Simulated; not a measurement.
# What other settings do to the phonons of SnGe (model cell, started as layered BN type)

Which inputs matter for the phonons of SnGe (model cell, started as layered BN type), and which break the run?

Main program and level: unnamed code; DFT LDA, scalar-relativistic, plane waves, PAW; PAW set soft_1.

The structure was built from a prototype and need not be the compound's stable phase.

## Step 1: The structure

The structure is hexagonal, space group P6_3/mmc (No. 194). The conventional cell has a = 4.671 Å, b = 4.671 Å, c = 5.725 Å, α = 90.00°, β = 90.00°, γ = 120.00°. Sn has 5 Ge at 2.70 to 2.86 Å nearest. Nearest to Ge lie 5 Sn at 2.70 to 2.86 Å. Farther neighbours are not listed.

## Step 2: Linear response at the zone centre

The cell comes from relaxations at this level that are not shown. The zone centre comes first: it holds the modes that light can see, as far as symmetry allows. No field response is asked, since the mesh shows no gap.

The input, input.yaml:

```yaml
crystal:
  lattice:
    - [4.6708058325, 0.0, 0.0]
    - [-2.3354029162, 4.0450365071, 0.0]
    - [0.0, 0.0, 5.7245956102]
  atoms:
    - { symbol: Sn, position: [0.3333333333, 0.6666666667, 0.25] }
    - { symbol: Sn, position: [0.6666666667, 0.3333333333, 0.75] }
    - { symbol: Ge, position: [0.6666666667, 0.3333333333, 0.25] }
    - { symbol: Ge, position: [0.3333333333, 0.6666666667, 0.75] }
kpoints:
  mp_grid: { grid: [12, 12, 8] }
hamiltonian:
  xc: lda
  pseudopotentials: { kind: paw, paw: { folder: soft_1 }, xc_functional: pbe }
scf:
  occupations: { method: methfessel_paxton, width: 0.2 }
output:
  eigenvalues: true
phonons:
  method: dfpt
```

Started as:

```bash
$ dft run input.yaml --threads 4 --pin off --max-ram 10240MiB --backend cpu --events-out ev --progress --plain --runs-dir out
```

Numbers of over 12 decimals in the logs are rounded to 6 here.

Output:

```text
zone centre: on kpoints.mp_grid the ground state, and the responses unless they are solved on pairs of k-points, stand on 215 of the mesh's 1152 k-points, reduced under 4 symmetry operations, with k and −k counted as one. Each operation leaves every solved displacement unchanged or reverses it
Engine: dft, aarch64-unknown-linux-gnu
Pseudopotentials: kind: paw
Pseudopotential: Sn, paw, valence charge 14, recommended cutoff 420 eV (normal), soft_1/Sn.paw
Pseudopotential: Ge, paw, valence charge 14, recommended cutoff 420 eV (normal), soft_1/Ge.paw
Functional definition: SPW92
  exchange = slater_x
  correlation = pw_c
Crystal: 4 atoms, lattice volume = 108.158 Å³
Basis set: ecut = 420 eV, 2149 PW (Γ), exchange–correlation on 64×64×80 points (8 copies of the dense FFT grid, shifted against one another)
Bands: 34, of which v1, the nominal top of the filled ones, is band 28 counted from 1 (27 counted from 0)
Symmetry: 24 space group operations
k-points: 215 of 1152 (irreducible under 4 space group operations, time reversal used)
Non-local potential: Sn, projectors of the file, l = 0: 2, l = 1: 2, l = 2: 2, l = 3: 1
Non-local potential: Ge, projectors of the file, l = 0: 2, l = 1: 2, l = 2: 3, l = 3: 1
PAW form: soft (Blöchl's): semilocal exchange-correlation on the pseudo side does not see the compensation charge
PAW frozen core: Sn, regenerated for the run's functional, and the local potential with it (the file was generated under x = pbe(κ = 0.804, μ = 0.219515), c = pbe(β = 0.066725))
PAW frozen core: Ge, regenerated for the run's functional, and the local potential with it (the file was generated under x = pbe(κ = 0.804, μ = 0.219515), c = pbe(β = 0.066725))
PAW one-centre angular grid: Sn, 590 points (default); XC on 64 Gauss nodes
PAW one-centre angular grid: Ge, 590 points (default); XC on 64 Gauss nodes
Initial density: superposition of atomic densities (chi_scale 0.1, normalization cell, long waves kept (reshape's long-wave potential 0.00 eV rms))
Initial wavefunctions: pseudopotential atomic-orbital guess
Functional: x = slater, c = lda
SCF iter   1: F=—  HF=-20189.874119 eV  |F-HF|=—  |Δ(HF+E_count)|=         —  Δρ=2.10e-2  dr2=6.25e-1  ethr=3.10e-3  ⟨swp⟩=6.0  Hψ=31348  notcnv=0
preconditioner: auto → LDOS  [metal: Δε(μ)=0.005 eV  Ē_g=20.699 eV  σ=0.200 eV  W_gap=0.02  n_scr=22 (ndim 8)  ℏωp=26.7 eV  f_vac=0.045  D(μ)=2.05/eV (n_scr^D=8)  β→1.0]
SCF iter   2: F=—  HF=-20189.697682 eV  |F-HF|=—  |Δ(HF+E_count)|=   1.76e-1  S|Δr|=    0.00e0  Δρ=7.36e-3  dr2=4.48e-2  ethr=1.12e-3  ⟨swp⟩=2.0  Hψ=13957  notcnv=0  defer=233
SCF iter   3: F=—  HF=-20189.685745 eV  |F-HF|=—  |Δ(HF+E_count)|=   1.19e-2  S|Δr|=    0.00e0  Δρ=4.00e-3  dr2=1.18e-2  ethr=8.00e-5  ⟨swp⟩=2.0  Hψ=13543  notcnv=0  defer=233
SCF iter   4: F=—  HF=-20189.673685 eV  |F-HF|=—  |Δ(HF+E_count)|=   1.21e-2  S|Δr|=    0.00e0  Δρ=6.20e-4  dr2=4.50e-4  ethr=2.10e-5  ⟨swp⟩=2.0  Hψ=13100  notcnv=0  defer=233
SCF iter   5: F=—  HF=-20189.673435 eV  |F-HF|=—  |Δ(HF+E_count)|=   2.50e-4  S|Δr|=    0.00e0  Δρ=2.09e-4  dr2=4.21e-5  ethr=8.03e-7  ⟨swp⟩=2.0  Hψ=13125  notcnv=0  defer=233
SCF iter   6: F=—  HF=-20189.673425 eV  |F-HF|=—  |Δ(HF+E_count)|=   1.02e-5  S|Δr|=    0.00e0  Δρ=4.79e-5  dr2=2.89e-6  ethr=7.51e-8  ⟨swp⟩=2.0  Hψ=12991  notcnv=0  defer=233
SCF iter   7: F=—  HF=-20189.673423 eV  |F-HF|=—  |Δ(HF+E_count)|=   2.01e-6  S|Δr|=    0.00e0  Δρ=7.06e-6  dr2=4.82e-8  ethr=5.15e-9  ⟨swp⟩=2.0  Hψ=8948  notcnv=0  defer=233
SCF iter   8: F=—  HF=-20189.673423 eV  |F-HF|=—  |Δ(HF+E_count)|=   2.51e-9  S|Δr|=    0.00e0  Δρ=6.30e-7  dr2=3.75e-10  ethr=8.62e-11  ⟨swp⟩=2.3  Hψ=12233  notcnv=0  defer=233
SCF iter   9: F=—  HF=-20189.673423 eV  |F-HF|=—  |Δ(HF+E_count)|=  4.37e-11  S|Δr|=    0.00e0  Δρ=9.12e-8  dr2=8.96e-12  ethr=1.00e-12  ⟨swp⟩=10.5  Hψ=42789  notcnv=0
SCF iter  10: F=-20189.673423 eV  HF=-20189.673423 eV  |F-HF|=3.64e-12  |Δ(HF+E_count)|=  3.64e-12  S|Δr|=    0.00e0  Δρ=1.70e-8  dr2=2.93e-13  ethr=1.00e-12  ⟨swp⟩=5.8  Hψ=31805  notcnv=0
SCF 1 converged in 10 iterations: F = -20189.673423 eV  dr2 = 2.93e-13
  greatest PAW one-centre occupation: 0.998 electrons in one spin orbital (limit 2), on the Ge atom at site 3 (counted from 0), in its partial waves of l = 2
DFPT response loops at Γ: preconditioner auto → Kerker (q_TF=auto, 2.445 Å⁻¹) (partly filled bands, converged f_vac=0.095); β = 1.00, the filter's whole step (`scf.mixing.beta` (0.50) is not read by the response loops under this deck's `scf.mixing.preconditioner`; to damp them name `kerker` or `kerker_dos`, under which they read `scf.mixing.beta`, and type it under 1.00, their step now; both keys bind the ground state too); Broyden in place of MSR1
SCF converged after 10 iterations
Stability not checked: this state was not tested for a lower state beside it, because cold or Methfessel-Paxton smearing, or corrected tetrahedra, fill the levels in a way that the test cannot read (fill_not_monotonic; see scf.lower_state_search)
Free energy (F): -20189.673423 eV
Harris-Foulkes:  -20189.673423 eV  (|F-HF|=3.64e-12)
Internal energy: -20189.670744 eV  (E = F + TS)
E sigma→0 (E₀):  -20189.672753 eV
Entropy (-TS):   -0.002679 eV (-0.670 meV/atom)
Fermi energy:    8.105287 eV
--- Per-component energies (eV) ---
  E_band       = -535.773607
  E_kinetic    = 524.975151
  E_local      = -7083.471252  (includes V_loc(G=0)·N_el)
  E_nonlocal   = 736.515189
  E_hartree    = 3406.264443
  E_xc         = -393.854954
  E_vxc        = -294.592852  (∫ρ·V_xc dr)
  E_paw        = -12314.254524  (= ΣΔE_a)
  E_vpaw       = -1231.729304  (= ΣTr[D̂ρ^β])
  E_aug_tail   = 0.000575  (compensation charges beyond the density's cutoff)
  E_ewald      = -5070.511807
  E_core_change = 4.666435  (= ΣΔE_core)
  E_smearing   = -0.002679  (= −TS)
  E_closure    = -0.000000  (closes the sum)
  Σ components = -20189.673423   (vs F -20189.673423, Δ=0.00e0)
--- Band table (eV; the first three rows and the last of 215) ---
  k-point 0: bands = [... 24 lower, 5.8200, 5.8200, 7.5873, 8.3760, 8.3760, 8.4638, 9.7900, 9.7900, ... 2 higher]
  k-point 1: bands = [... 24 lower, 5.8882, 5.8882, 6.8500, 8.2249, 8.2249, 9.3543, 9.8446, 9.8446, ... 2 higher]
  k-point 2: bands = [... 24 lower, 5.9512, 6.0897, 6.0897, 7.8342, 7.8342, 10.0277, 10.0277, 10.6808, ... 2 higher]
  k-point 214: bands = [... 24 lower, 4.9975, 4.9975, 9.0296, 9.0296, 9.8907, 9.8907, 11.1760, 11.1760, ... 2 higher]
--- Phonons (Γ-DFPT): 4 representative perturbations + reference, on 215 of 1152 k-points (Σ response iterations 12) ---
  k mesh reduced under 4 symmetry operations, with k and −k counted as one. Each operation leaves every solved displacement unchanged or reverses it
  ASR residual: 2.535e-5 → 0.000e0 eV/Å²; symmetrization residual: 1.160e-5 eV/Å²
  ASR residual per site (eV/Å²): 2.54e-5 2.54e-5 2.52e-5 2.52e-5
  Γ frequencies (cm⁻¹): 0.00 0.00 0.00 34.55 34.55 36.25 107.48 115.26 195.06 195.06 199.44 199.44
  non-analytic LO–TO correction: not included (Born effective charges unavailable; polar crystals: no LO–TO splitting at Γ)
```

Run time: 96 s. Hardware: 4 threads of Arm Neoverse V1, shared host; peak memory 2.5 GiB; 6.1 min of CPU time.

The column dr2 measures how far the density is from self-consistency, as an energy; F and HF (Harris–Foulkes) agree once it is small.

Numbers from this step:

- volume per atom: 27.04 Å³
- gap on the k-mesh: 0 eV
- sum-rule residual before enforcement: 2.54e-5 eV/Å²
- point group: 6/mmm
- highest optical mode at the zone centre (no LO-TO term): 199.4 cm⁻¹
- lowest optical zone-centre mode: 34.55 cm⁻¹

Patterns of degenerate modes are one choice out of their space. The modes at Γ (shares of kinetic energy by element, %):

| mode | frequency (cm⁻¹) | symmetry | Sn % | Ge % |
| --- | --- | --- | --- | --- |
| 1 | 0.0 | acoustic | 62 | 38 |
| 2 | 0.0 | acoustic | 62 | 38 |
| 3 | 0.0 | acoustic | 62 | 38 |
| 4 | 34.5 | E2g | 63 | 37 |
| 5 | 34.5 | E2g | 63 | 37 |
| 6 | 36.2 | B1g | 57 | 43 |
| 7 | 107.5 | B1g | 43 | 57 |
| 8 | 115.3 | A2u | 38 | 62 |
| 9 | 195.1 | E1u | 38 | 62 |
| 10 | 195.1 | E1u | 38 | 62 |
| 11 | 199.4 | E2g | 37 | 63 |
| 12 | 199.4 | E2g | 37 | 63 |

Displacements in mode 4 (34.5 cm⁻¹), the largest set to 1:
```
Sn1  0.18 -1.00  0.00
Sn2 -0.18  1.00  0.00
Ge3  0.17 -0.97  0.00
Ge4 -0.17  0.97  0.00
```

Displacements in mode 6 (36.2 cm⁻¹), the largest set to 1:
```
Sn1  0.00  0.00  0.90
Sn2  0.00  0.00 -0.90
Ge3  0.00  0.00 -1.00
Ge4  0.00  0.00  1.00
```

Before it was imposed, the acoustic sum rule was missed by 2.5e-5 eV/Å². Small misses are needed for a sound result but don't prove that mesh and cutoff are converged. The lowest optical mode is real, 34.5 cm⁻¹.

## Step 3: Response at finite wavevector

Stability and thermal properties need the whole zone. Linear response on a 3×3×2 q mesh gives force constants as far as a supercell of that size would.

input.yaml: that of step 2 with these lines changed.

```diff
@@ -21 +21,9 @@
   method: dfpt
+  qmesh: [3, 3, 2]
+  temperatures: { t_max: 1000, t_step: 50 }
+  qpath:
+    path:
+      - [[0.0, 0.0, 0.0], [0.5, 0.0, 0.0], [0.33333333, 0.33333333, 0.0], [0.0, 0.0, 0.0], [0.0, 0.0, 0.5], [0.5, 0.0, 0.5], [0.33333333, 0.33333333, 0.5], [0.0, 0.0, 0.5]]
+      - [[0.5, 0.0, 0.5], [0.5, 0.0, 0.0]]
+      - [[0.33333333, 0.33333333, 0.5], [0.33333333, 0.33333333, 0.0]]
+    npoints: 10
```

Output:

```text
Warning: phonons: the dynamical matrix that this run interpolates holds no multipole term above the dipole-dipole one, and a site of this crystal is no centre of inversion, so its interpolated transverse optical and acoustic branches and sound speeds can stay off near Gamma, and the density of states and the thermodynamics with them. What a run solves at a wave vector of phonons.qpoints, Gamma apart, where the deck admits one, is free of this, and under fd what a larger phonons.supercell samples
[...]
Crystal: 4 atoms, lattice volume = 108.158 Å³
Basis set: ecut = 420 eV, 2149 PW (Γ), exchange–correlation on 64×64×80 points (8 copies of the dense FFT grid, shifted against one another)
Bands: 34, of which v1, the nominal top of the filled ones, is band 28 counted from 1 (27 counted from 0)
Symmetry: 24 space group operations
k-points: 95 of 1152
[...]
SCF iter   1: F=—  HF=-20189.874114 eV  |F-HF|=—  |Δ(HF+E_count)|=         —  Δρ=2.10e-2  dr2=6.25e-1  ethr=3.10e-3  ⟨swp⟩=6.0  Hψ=13837  notcnv=0
[...]
SCF iter   9: F=-20189.673423 eV  HF=-20189.673423 eV  |F-HF|=3.64e-12  |Δ(HF+E_count)|=  1.09e-11  S|Δr|=    0.00e0  Δρ=8.39e-8  dr2=8.19e-12  ethr=1.00e-12  ⟨swp⟩=10.3  Hψ=19000  notcnv=0
SCF 1 converged in 9 iterations: F = -20189.673423 eV  dr2 = 8.19e-12
[...]
iter 1 solved again at ethr=4.61e-7 eV; its pass at ethr=3.10e-3 eV (dr2=2.58e-4 eV) is discarded
SCF iter   1: F=—  HF=-20189.673423 eV  |F-HF|=—  |Δ(HF+E_count)|=         —  Δρ=2.73e-6  dr2=7.00e-9  ethr=4.61e-7  ⟨swp⟩=3.0  Hψ=20376  notcnv=0
eigensolver tolerance schedule: the retry pair's looser diagonalisation over-reported the residual by 36910.53 of it (diagonalisation noise at an unbounded share of the residual, at the tolerance the schedule requests for it); recorded, not acted on — ethr = c·dr2/N_el stays at c = 1.0e-1
[...]
SCF iter   2: F=—  HF=-20189.673423 eV  |F-HF|=—  |Δ(HF+E_count)|=   3.36e-7  S|Δr|=    0.00e0  Δρ=3.89e-6  dr2=1.20e-8  ethr=1.25e-11  ⟨swp⟩=4.0  Hψ=9127  notcnv=0
[...]
SCF iter   8: F=-20189.673423 eV  HF=-20189.673423 eV  |F-HF|=3.64e-12  |Δ(HF+E_count)|=  2.55e-11  S|Δr|=    0.00e0  Δρ=2.31e-8  dr2=5.48e-13  ethr=1.00e-12  ⟨swp⟩=2.0  Hψ=7496  notcnv=0
SCF 2 converged in 8 iterations: F = -20189.673423 eV  dr2 = 5.48e-13
phonons: the bands overlap, so this run is a metal and interpolates without the dipole-dipole term. If the crystal is really an insulator or semiconductor, its LO-TO splitting is missing
NSCF: frozen V_eff on 95 k-points
[...]
DFPT response loops at q = (0, 0, 0) (fractional): preconditioner auto → Kerker (q_TF=auto, 2.445 Å⁻¹) (partly filled bands, converged f_vac=0.095); β = 1.00, the filter's whole step (`scf.mixing.beta` (0.50) is not read by the response loops under this deck's `scf.mixing.preconditioner`; to damp them name `kerker` or `kerker_dos`, under which they read `scf.mixing.beta`, and type it under 1.00, their step now; both keys bind the ground state too); Broyden in place of MSR1
[...]
SCF converged after 9 iterations
[...]
Free energy (F): -20189.673423 eV
[...]
Internal energy: -20189.670744 eV  (E = F + TS)
E sigma→0 (E₀):  -20189.672753 eV
Entropy (-TS):   -0.002679 eV (-0.670 meV/atom)
Fermi energy:    8.105287 eV
[...]
--- Band table (eV; the first three rows and the last of 95) ---
  k-point 0: bands = [... 24 lower, 5.8200, 5.8200, 7.5873, 8.3760, 8.3760, 8.4638, 9.7900, 9.7900, ... 2 higher]
  k-point 1: bands = [... 24 lower, 5.8882, 5.8882, 6.8500, 8.2249, 8.2249, 9.3543, 9.8446, 9.8446, ... 2 higher]
  k-point 2: bands = [... 24 lower, 5.9512, 6.0897, 6.0897, 7.8342, 7.8342, 10.0277, 10.0277, 10.6808, ... 2 higher]
  k-point 94: bands = [... 24 lower, 4.6667, 4.6667, 9.4768, 9.4768, 10.1346, 10.1346, 11.5669, 11.5669, ... 2 higher]
--- Phonons (Γ-DFPT): 4 representative perturbations + reference (Σ response iterations 12) ---
  ASR residual: 4.705e-5 → 0.000e0 eV/Å²; symmetrization residual: 1.121e-5 eV/Å²
  ASR residual per site (eV/Å²): 4.71e-5 4.71e-5 1.54e-5 1.54e-5
[...]
--- Phonons (arbitrary-q DFPT): 6 irreducible q on the 3×3×2 mesh ---
  q = [0.0000, 0.0000, 0.0000] (star 1, of the zone-centre solve; hermiticity 3.41e-6, symmetrization 1.48e-10): -0.00 -0.00 -0.00 34.55 34.55 36.25 107.48 115.26 195.06 195.06 199.44 199.44
  q = [0.0000, 0.0000, -0.5000] (star 1, 4 solved perturbations in 620 linear systems a pass and spin channel, the states on 215 of 1152 k-point pairs; hermiticity 4.42e-7, symmetrization 1.65e-9): 18.21 18.21 18.21 18.21 76.32 76.32 112.71 112.71 196.38 196.38 196.38 196.38
  q = [0.0000, 0.3333, 0.0000] (star 6, 6 solved perturbations on 390 of 1152 k-point pairs; hermiticity 1.93e-6, symmetrization 1.57e-8): 12.28 31.99 36.68 43.87 81.74 89.65 119.36 131.47 162.29 178.94 184.20 194.93
[...]
sum rule: each row above includes the acoustic sum rule's correction from the zone centre's row sums; it moved no ω² by more than (0.33 cm⁻¹)²
  mesh force constants: q→R imaginary residual 0.00e0; ASR residual 4.705e-5 → 0.000e0 eV/Å²; symmetrization residual 7.105e-15 eV/Å²
  interpolated dispersion: 93 rows × 12 modes
  density of states and harmonic sums: on the 15×15×12 q-mesh, interpolated from the force constants of a 3×3×2 supercell (no non-analytic term)
  largest difference from the sums on the solved wave vectors: F 3.55e-2 eV, S 4.97e-5 and C_V 1.43e-5 eV/K
  zero-point energy: 0.080128 eV/cell   skipped modes (ω ≤ 0): 3   left out of the sums: 9.26e-5 of the cell's modes: C_V's classical limit lies that fraction below 3 k_B per atom; for a crystal, a wire or a layer, F and S can be off by more, and a phonons.interpolated_qmesh denser along its periods is the remedy for the sampling
```

It took 13 min on 4 threads; peak memory 3.4 GiB.

Numbers from this step:

| Quantity | Value |
| --- | --- |
| sum-rule residual before enforcement | 4.71e-5 eV/Å² |
| lowest frequency on the path | 0 cm⁻¹ |
| highest frequency on the path or at a solved wavevector | 199.4 cm⁻¹ |
| mean frequency | 107.7 cm⁻¹ |
| Debye temperature (second moment) | 228 K |
| logarithmic mean frequency | 87.4 cm⁻¹ |
| lowest mode on the q mesh (acoustic modes at Γ apart) | 12.28 cm⁻¹ |
| zero-point energy per atom | 20.03 meV |
| heat capacity at 300 K | 24.24 J/(mol atoms K) |
| vibrational entropy at 300 K | 47.00 J/(mol atoms K) |

Frequencies (cm⁻¹) solved at each irreducible wavevector; negative means imaginary. Frequencies by wavevector, by row:

| q in reciprocal lattice units | star | mode 1 | mode 2 | mode 3 | mode 4 | mode 10 | mode 11 | mode 12 |
| --- | --- | --- | --- | --- | --- | --- | --- | --- |
| 0 0 0 | 1 | 0 | 0 | 0 | 34.5 | 195.1 | 199.4 | 199.4 |
| 0 0 -0.5 | 1 | 18.2 | 18.2 | 18.2 | 18.2 | 196.4 | 196.4 | 196.4 |
| 0 0.3333 0 | 6 | 12.3 | 32 | 36.7 | 43.9 | 178.9 | 184.2 | 194.9 |
| 0 0.3333 -0.5 | 6 | 24.6 | 24.6 | 74.2 | 74.2 | 173.9 | 188.6 | 188.6 |
| 0.3333 0.3333 0 | 2 | 36.8 | 46 | 46 | 56.2 | 145.2 | 185.1 | 197.2 |
| 0.3333 0.3333 -0.5 | 2 | 52 | 52 | 82.1 | 82.1 | 144.1 | 193.5 | 193.5 |

Symmetry leaves 6 wavevectors to solve. The lowest mode among them, the acoustic zeros apart, lies at q = (0, 0.333, 0) and is real, 12.3 cm⁻¹.

## Step 4: Test: finite displacements in the unit cell alone

The change under test: finite displacements in the unit cell alone. Against the base run the input also has a cap on SCF iterations.

This step: DFT LDA, scalar-relativistic, plane waves, PAW.

input.yaml, the sections that differ from step 3:

```yaml
scf:
  occupations: { method: methfessel_paxton, width: 0.2 }
  max_iter: 60
phonons:
  method: fd
# crystal, kpoints, hamiltonian, output: as in step 3
```

Output:

```text
Error: invalid value for `phonons.supercell`: required by the finite-displacement method on a deck with neither qmesh nor qpoints — the diagonal repeat sets the real-space truncation of the force constants; set supercell: [n1, n2, n3], or qmesh: [n1, n2, n3] to solve the wavevectors of that mesh each in its own smallest supercell, or method: dfpt for the supercell-free response
```

Run time: 0.02 s. Hardware: 4 threads; peak memory 0.031 GiB.

The input was rejected at the start.

The program's message: “Error: invalid value for `phonons.supercell`: required by the finite-displacement method on a deck with neither qmesh nor qpoints — the diagonal repeat sets the real-space truncation of the force cons …”

The fault put into the input: finite displacements without a supercell.

[end of part 1 of 2]

[Logs are printed without paths, hosts, clocks, repeated set-up lines and the standing remarks that a program may print on its own settings, such as how far it seeks lower states.]

[Hosts, paths, dates, database ids (printed as entryN), source tags and the programs' standing remarks are cut or masked in the printed files.]
